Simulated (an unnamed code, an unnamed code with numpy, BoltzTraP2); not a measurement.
**What limits the mobility in BaCaS2 (invented, CuAu-ordered zincblende type)**

Estimate the carrier mobilities of BaCaS2 (invented, CuAu-ordered zincblende type) from masses, dielectric constants, phonons and deformation potentials. The cell was relaxed beforehand at this level; its volume lies 7.1 % under that of the starting entry.

Method: DFT PBE, scalar-relativistic, plane waves, PAW, in the unnamed code.

## (1) The structure

It takes space group P-4m2 (No. 115, tetragonal). Conventional cell: a = 4.748 Å, b = 4.748 Å, c = 6.547 Å, α = 90.00°, β = 90.00°, γ = 90.00°. Nearest to Ca lie 4 S at 2.76 Å. Ba has 4 S at 3.02 Å nearest. Nearest to S lie 2 Ca at 2.76 Å and 2 Ba at 3.02 Å. Farther neighbours and most contacts between anions are not listed.

Coordinates:

```cif
data_structure
_symmetry_space_group_name_H-M 'P 1'
_symmetry_Int_Tables_number 1
_cell_length_a 4.7479
_cell_length_b 4.7479
_cell_length_c 6.5468
_cell_angle_alpha 90.000
_cell_angle_beta 90.000
_cell_angle_gamma 90.000
_cell_volume 147.58
loop_
_atom_site_label
_atom_site_type_symbol
_atom_site_fract_x
_atom_site_fract_y
_atom_site_fract_z
_atom_site_occupancy
Ca1 Ca 0.00000 0.00000 0.00000 1
Ba2 Ba 0.50000 0.50000 0.50000 1
S3 S 0.00000 0.50000 0.21534 1
S4 S 0.50000 0.00000 0.78466 1
```

## (2) Tighter thresholds

The runs that follow take small differences, which need a base closer to rest than an ordinary relaxation gives.

The input, input.yaml:

```yaml
crystal:
  lattice:
    - [4.7479393658, 0.0, 0.0]
    - [0.0, 4.7479393658, 0.0]
    - [0.0, 0.0, 6.5468328124]
  atoms:
    - { symbol: Ca, position: [0.0, 0.0, 0.0] }
    - { symbol: Ba, position: [0.5, 0.5, 0.5] }
    - { symbol: S, position: [0.0, 0.5, 0.2153423656] }
    - { symbol: S, position: [0.5, 0.0, 0.7846576344] }
kpoints:
  mp_grid: { grid: [6, 6, 4] }
hamiltonian:
  xc: pbe
scf:
  occupations: { method: fixed }
output:
  forces: true
  stress: true
  eigenvalues: true
relax:
  adjacent_minimum: "off"
  f_tol: 0.001
  max_steps: 60
  cell: { stress_tol: 0.01 }
```

The run is started by

```console
$ dft run input.yaml --threads 2 --pin off --max-ram 5120MiB --backend cpu --events-out ev --progress --plain --runs-dir out
```

Numbers of over 12 decimals in the logs are rounded to 6 here.

Log:

```text
Engine: dft, x86_64-unknown-linux-gnu
Pseudopotentials: kind: paw
Pseudopotential: Ca, paw, valence charge 10, recommended cutoff 420 eV (normal), Ca.paw
Pseudopotential: Ba, paw, valence charge 10, recommended cutoff 420 eV (normal), Ba.paw
Pseudopotential: S, paw, valence charge 6, recommended cutoff 420 eV (normal), S.paw
Functional definition: PBE
  parameter kappa = 0.804
[...]
F+E_penalty+E_count = -9578.03586256 eV   max|allowed force component| = 7.799e-4 eV/Å   (the final SCF, on the basis selected at the relaxed cell)
  cell:  # Å, volume = 147.5848 Å³
    - [4.7479393658, 0.0, 0.0]
    - [0.0, 4.7479393658, 0.0]
    - [0.0, 0.0, 6.5468328124]
  atoms:
    - { symbol: Ca, position: [0.0, 0.0, 0.0] }
    - { symbol: Ba, position: [0.5, 0.5, 0.5] }
    - { symbol: S, position: [0.0, 0.5, 0.215342] }
    - { symbol: S, position: [0.5, 0.0, 0.7846576344] }
[key lines of the parts left out:]
SCF converged after 7 iterations
Free energy (F): -9578.035863 eV
Fermi energy:    3.404536 eV
P = ⅓ Tr σ = -0.0020 GPa (-0.020 kbar)
```

It took 9.4 s on 2 threads of Intel Xeon Platinum 8259CL at 2.50GHz (Skylake/Cascade Lake), shared host; peak memory 0.48 GiB; 18 s of CPU time.

Little changed from the start: no atom moved by 0.005 Å and no cell edge by 0.1 %.

Numbers from this step:

```yaml
free_energy: -9578.0359 eV
pressure: -0.001981 GPa
energy_per_atom: -2394.5090 eV
volume_per_atom: 36.90 Å³
vbm_k: -0.5, -0.5, 0
cbm_k: 0, 0, 0
gap_on_the_ground_state_mesh: 2.467 eV
direct_gap_on_the_ground_state_mesh: 3.012 eV
```

## (3) Effective masses

Central differences along 13 directions give the curvature at each extremum. Two step lengths are used, which the caption names.

input.yaml, the sections that differ from step 2:

```yaml
scf:
  occupations: { method: gaussian, width: 0.01 }
  n_extra_bands: 10
output:
  eigenvalues: true
  eigenstates:
    kpoints:
      - [0.0, 0.0, 0.0]
      - [0.006045264, 0.0, 0.0]
      - [0.0, 0.006045264, 0.0]
      - [0.0, 0.0, 0.008335686]
      - [0.004274647, 0.004274647, 0.0]
      - [0.004274647, -0.004274647, 0.0]
      - [0.004274647, 0.0, 0.00589422]
      - [0.004274647, 0.0, -0.00589422]
      [... 257 more points cut here ...]
checkpoint:
  read: start.run
  write: ck
  compress: false
  write_wavefunctions: false
  write_every: 100000
# crystal, kpoints, hamiltonian: as in step 2
# relax: removed
```

Log:

```text
Warning: checkpoint.read: basis.xc_grid differs: saved 2, current 1 (points along each axis for each point of the dense box; where the key is left out runs that use forces, runs that use the stress, dielectric runs by a finite field, finite-displacement phonons, runs of phonons.displacement_patterns under a GGA or a meta-GGA, phonons by method: dfpt, dielectric runs by the response, runs on support functions, runs on [...]
[...]
--- Band table (eV; the first three rows and the last of 30) ---
  k-point 0: bands = [... 12 lower, 2.4421, 2.5192, 2.8591, 2.8591, 5.8717, 6.4983, 7.8908, 8.2382, ... 6 higher]
  k-point 1: bands = [... 12 lower, 2.4181, 2.4181, 2.8718, 2.8718, 6.3354, 6.6846, 7.7554, 8.3477, ... 6 higher]
  k-point 2: bands = [... 12 lower, 2.3957, 2.3957, 2.8829, 2.8829, 6.9415, 7.1303, 7.3237, 8.5261, ... 6 higher]
  k-point 29: bands = [... 12 lower, 2.5695, 2.6890, 2.9235, 2.9235, 6.6242, 6.6242, 7.0532, 8.2941, ... 6 higher]
[key lines of the parts left out:]
SCF converged after 3 iterations
Free energy (F): -9578.035984 eV
Fermi energy:    4.638141 eV
```

Elapsed: 32 s, on 2 threads; peak memory 0.78 GiB; 63 s of CPU time.

Numbers from this step:

```yaml
free_energy: -9578.0360 eV
gap: 2.467 eV
direct_gap_on_the_ground_state_mesh: 3.013 eV
least_direct_gap_at_the_extrema: 3.013 eV
```

Principal masses from central differences at 0.008 and 0.03 1/Å; none where several bands meet, where no mass tensor could be fitted or where the gap at the point is too small for a parabola. Band extrema:

```csv
band,point,k1,k2,k3,valleys in the zone,degeneracy,E - E_VBM (eV),direct gap there (eV),m1 (m_e),m2 (m_e),m3 (m_e),DOS mass of one valley (m_e),conductivity mass (m_e),non-parabolicity (1/eV)
conduction,Γ,0,0,0,1,1,2.467,3.013,0.391,0.391,0.402,0.395,0.395,-
conduction,A,-0.5,-0.5,-0.5,1,2,3.22,3.701,-,-,-,-,-,-
conduction,"(0.31,-0.5,0)",0.3127,-0.5,0,4,1,3.24,3.344,0.948,1.58,3.45,1.73,1.52,-
valence,M,-0.5,-0.5,0,1,1,0,3.327,0.891,2.18,2.18,1.62,1.47,-
valence,Z,0,0,-0.5,1,2,-0.5217,4.059,-,-,-,-,-,-
```

The refined gap is 2.467 eV, within a few meV of the value on the ground-state mesh. Spin–orbit coupling is left out, and with these heavy atoms it can move the edges and change the masses.

## (4) Deformation potentials

Levels of different cells share no zero. Differences between bands need none; single edges are taken against the potential at the nuclei and a deep semicore band.

This step: DFT PBE, scalar-relativistic, plane waves, PAW (unnamed code with numpy post-processing).

This step gave:

| Item | Value |
| --- | --- |
| modulus for uniform scaling (Voigt) | 32.6 GPa |
| conduction volume potential | 2.637 eV, from the deepest semicore band |
| valence volume potential | 3.464 eV, from the deepest semicore band |
| longitudinal constants | 44.3, 44.3, 31.3 GPa, along x, y and z of the run's Cartesian frame, ions relaxed |
| effective acoustic potentials | 2.55, 3.32 eV, electrons and holes, as the scattering model takes them: the volume part, with a shear part where a uniaxial potential or b and d were obtained; below cubic symmetry the r.m.s. over the strain directions that were run, each counted once |
| bulk modulus | 31.2 GPa |
| volume deformation potential of the gap | -0.826 eV, dE_gap/dlnV |
| pressure coefficient of the gap | 17.5 meV/GPa |

Central differences at +-0.005; hydro per unit volume strain; mean over a degenerate set; potential at the nuclei: smooth potential under a Gaussian of 0.2 Å, mean over atoms; neither reference gives absolute potentials. Deformation, by row:

```csv
strain,band,point,kx (Å⁻¹),ky (Å⁻¹),kz (Å⁻¹),"dE/d(strain), from the electrostatic potential at the nuclei (eV)",the same from the deepest semicore band (eV),lowest branch less the mean (eV),highest branch less the mean (eV)
hydro,conduction,Γ,0,0,0,0.493,2.637,-,-
hydro,valence,M,-0.662,-0.662,0,1.319,3.464,-,-
xx,conduction,Γ,0,0,0,0.495,2.873,-,-
xx,valence,M,-0.662,-0.662,0,1.479,3.857,-,-
zz,conduction,Γ,0,0,0,0.488,2.173,-,-
zz,valence,M,-0.662,-0.662,0,1.001,2.686,-,-
```

One per cent more volume, by uniform scaling, moves the gap of 2.47 eV by -8 meV.

## (5) Zone-centre phonons and dielectric response

Polar scattering is set by the two dielectric constants and the longitudinal optical modes, which linear response at the zone centre gives.

This step: DFT PBE, scalar-relativistic, plane waves, PAW (unnamed code).

input.yaml, the sections that differ from step 3:

```yaml
scf:
  occupations: { method: fixed }
output:
  eigenvalues: true
phonons:
  method: dfpt
  dielectric: true
  rigid_motions: translations
# crystal, kpoints, hamiltonian: as in step 3
# checkpoint: removed
```

Log:

```text
[...]
Crystal: 4 atoms, lattice volume = 147.585 Å³
Basis set: ecut = 420 eV, 2893 PW (Γ), exchange–correlation on 64×64×90 points (8 copies of the dense FFT grid, shifted against one another)
Bands: 20, of which v1, the nominal top of the filled ones, is band 16 counted from 1 (15 counted from 0)
Symmetry: 8 space group operations
k-points: 76 of 144 (irreducible under 1 space group operation, time reversal used)
[...]
optical modes at Γ + LO–TO along q̂ = [1.0000, 0.0000, 0.0000]:
      ω (cm⁻¹)  modes    IR ((D/Å)²/amu)
[...]
optical modes at Γ + LO–TO along q̂ = [0.0000, 1.0000, 0.0000]:
      ω (cm⁻¹)  modes    IR ((D/Å)²/amu)
[...]
optical modes at Γ + LO–TO along q̂ = [0.0000, 0.0000, 1.0000]:
      ω (cm⁻¹)  modes    IR ((D/Å)²/amu)
[...]
191.45      2             4.8677
        222.38      1             0.0000
        231.59      2            14.5771
        287.23      1             8.9668
[key lines of the parts left out:]
SCF converged after 9 iterations
Free energy (F): -9578.035863 eV
Fermi energy:    3.404536 eV
```

Elapsed: 2 min, on 2 threads; peak memory 1.4 GiB.

Numbers from this step:

* free energy: -9578.0359 eV
* point group: -42m
* direct gap on the ground-state mesh: 3.012 eV

ε∞:

```
3.68 0.00 0.00
0.00 3.68 0.00
0.00 0.00 3.72
```

ε₀ (ions relaxed, fixed cell):

```
6.74 0.00 0.00
0.00 6.74 0.00
0.00 0.00 6.89
```

Born charge (rows field, columns displacement) (e), principal values of the symmetric part by kind of site:

```csv
atom,atoms with these values,low,middle,high,mean
Ca1,1,1.82,2.14,2.14,2.04
Ba2,1,2.08,2.08,2.38,2.18
S3,2,-2.19,-2.10,-2.03,-2.11
```

In full for Ba2:

```
2.08 0.00 0.00
0.00 2.08 0.00
0.00 0.00 2.38
```

No LO-TO term; unit eigenvectors of the mass-weighted matrix. Modes at Γ, with each element's share of the kinetic energy:

```csv
mode,frequency (cm⁻¹),symmetry,Ca %,Ba %,S %
1,0.0,-,17,57,27
2,0.0,-,17,57,27
3,0.0,-,17,57,27
4,78.8,E,37,27,36
5,78.8,E,37,27,36
6,156.6,B2,29,43,29
7,191.5,E,0,16,84
8,191.5,E,0,16,84
9,221.8,-,55,0,45
10,222.4,-,0,0,100
11,231.6,E,47,0,53
12,231.6,E,47,0,53
```

Displacements in mode 4 (78.8 cm⁻¹), the largest set to 1:
```
Ca1  0.00  0.94  0.00
Ba2  0.00 -0.44  0.00
S3   0.00  1.00  0.00
S4   0.00 -0.29  0.00
```

Displacements in mode 11 (231.6 cm⁻¹), the largest set to 1:
```
Ca1  0.00 -0.85  0.00
Ba2  0.00 -0.03  0.00
S3   0.00  1.00  0.00
S4   0.00  0.18  0.00
```

The ions raise the dielectric constant from 3.69 to 6.79, as means over the axes. At Γ itself the modes leave out the LO-TO term; with it the longitudinal polar modes lie above their transverse partners.

## (6) Models fed with these numbers

The masses and dielectric data now enter closed formulas: Feynman's polaron for polar coupling, and, with the potentials and the stiffness, relaxation times for acoustic, polar and impurity scattering.

This step: DFT PBE, scalar-relativistic, plane waves, PAW (unnamed code with numpy post-processing).

Parabolic valleys; elastic rates added, polar scattering with in-scattering (Rode's ladder). Electrons at 300 K, model:

```csv
n = N_ionised (cm^-3),mobility (cm²/Vs),|S| (uV/K),conductivity (S/cm),power factor (uW/cm K²)
1.00e15,75,934,0.012,0.0105
1.00e16,73.7,737,0.118,0.0641
1.00e17,67.6,545,1.08,0.322
1.00e18,54.4,362,8.71,1.14
1.00e19,44.7,189,71.6,2.55
1.00e20,42.2,63,676,2.71
```

Isotropic Froehlich model, one effective LO mode; binding, v, w, mass and radius near 0 K, while the mobility takes v and w at 300 K. Polarons, by row:

```csv
carrier,Froehlich alpha,alpha hw (meV),Feynman binding energy (meV),v,w,model mass v²/w² (band masses),radius (Å),Hellwarth mobility at 300 K (cm²/Vs)
electron,1.52,54,55.4,3.13,2.74,1.3,33.6,45.9
hole,3.07,109,115,3.4,2.49,1.86,11.2,4.25
```

300 K, model. The mobility, electron, mobility by carriers:

```csv
carriers (cm^-3),"mobility, electron, mobility (cm²/Vs)"
1.0e15,75
1.0e16,73.7
1.0e17,67.6
1.0e18,54.4
1.0e19,44.7
1.0e20,42.2
```

Models at n = N_ionised = 1e16 cm^-3; no intervalley or optical deformation scattering. Table of electron mobility by temperature; values in cm²/Vs:

```csv
temperature (K),Hellwarth polaron,acoustic,polar optical,impurity,total
100,375,19800,1870,4870,1020
150,127,10800,403,7680,334
200,75.9,7020,177,10700,161
300,45.9,3820,76.9,17500,73.7
400,35.6,2480,51.8,24900,50.1
500,30.3,1780,41.4,32900,40.1
700,24.6,1070,32.2,50300,30.9
```

Models at n = N_ionised = 1e16 cm^-3; no intervalley or optical deformation scattering. Hole mobility, Hellwarth polaron against temperature:

```csv
temperature (K),"hole mobility, Hellwarth polaron (cm²/Vs)"
100,33.3
150,11.3
200,6.78
300,4.25
400,3.41
500,2.99
700,2.54
```

Formulas: α = (e²/4πε₀ħ)(1/ε∞ − 1/ε₀)√(m/2ħω) with the density-of-states mass of one valley; Feynman's variational v and w at temperature (Ōsaka), with Hellwarth's mobility on the conductivity mass; acoustic rate ∝ D² kT g(E)/C; Brooks–Herring impurities; elastic rates added at each energy, and the polar term solved with its in-scattering on Rode's ladder of energies E ± ħω; hydrogenic level 13.6 eV · m/ε₀² on the conductivity mass. The relaxation-time rows were computed again from the same inputs, since a first pass had left out the in-scattering and read low.

The models took:

| Item | Value |
| --- | --- |
| masses from | DFT PBE, scalar-relativistic, plane waves, PAW  |
| coupling from | DFT PBE, scalar-relativistic, plane waves, PAW  |
| ε∞ | 3.691  |
| ε static | 6.786  |
| LO energy | 35.59 meV, effective (Hellwarth-Biaggio B) |
| longitudinal modulus | 39.9 GPa |
| potential reference | deepest semicore band  |
| electron DOS mass | 0.395 m_e, one valley and band |
| electron conductivity mass | 0.395 m_e |
| electron valleys or bands | 1  |
| electron deformation potential | 2.55 eV (0.5 at least) |
| hole DOS mass | 1.62 m_e, one valley and band |
| hole conductivity mass | 1.47 m_e |
| hole valleys or bands | 1  |

## (7) Summary of results

```json
{"electron polaron": "α = 1.52, binding 55.4 meV, Hellwarth mobility (polar modes) 45.9 cm²/Vs at 300 K", "hole polaron": "α = 3.07, binding 115 meV, Hellwarth mobility (polar modes) 4.25 cm²/Vs at 300 K", "electron mobility, model, 300 K, 1e17 cm⁻³": "67.6 cm²/Vs"}
```

What this shows: The relaxation-time mobilities include in-scattering, computed again from the inputs after a first pass without it. Both carriers couple with intermediate strength, and form large polarons of raised mass. No relaxation-time mobility is given for the hole: its polar coupling is too strong for a scattering picture. The continuum model cannot tell whether a carrier traps itself on a few atoms, as holes do in many halides and oxides. Two models stand side by side: the polaron model dresses the carrier and counts polar modes alone, while the relaxation-time model keeps the bare mass and adds acoustic and impurity scattering, so their mobilities need not agree. Hellwarth's formula also reads low where kT is well under the phonon energy, by about 3kT/2ħω. For electrons at 300 K and 1e16 cm⁻³ the polar optical scattering limits the model's mobility. The pressure coefficient in the table follows from the strain along each axis, since pressure strains this cell unevenly. These are closed-form models on parabolic, isotropic bands, good for trends. They leave out intervalley, optical deformation and piezoelectric scattering, so where polar coupling is weak the mobilities can be several times too high, for holes up to ten times. Semilocal functionals usually give gaps that are too small, and light masses that are too light along with them. Spin–orbit coupling is left out, which can shift and split bands of the heavier elements. The structure was built on a prototype and is not known to exist; its stability against other structures was not tested. Below cubic symmetry pressure strains the axes unequally, so the pressure coefficient is built from the potentials along the axes and differs from −a/B.

[Launcher and loader lines and one remark on files are left out of these logs.]

[Logs are printed without paths, hosts, clocks, repeated set-up lines and the standing remarks that a program may print on its own settings, such as how far it seeks lower states.]

[Hosts, paths, dates, database ids (printed as entryN), source tags and the programs' standing remarks are cut or masked in the printed files.]
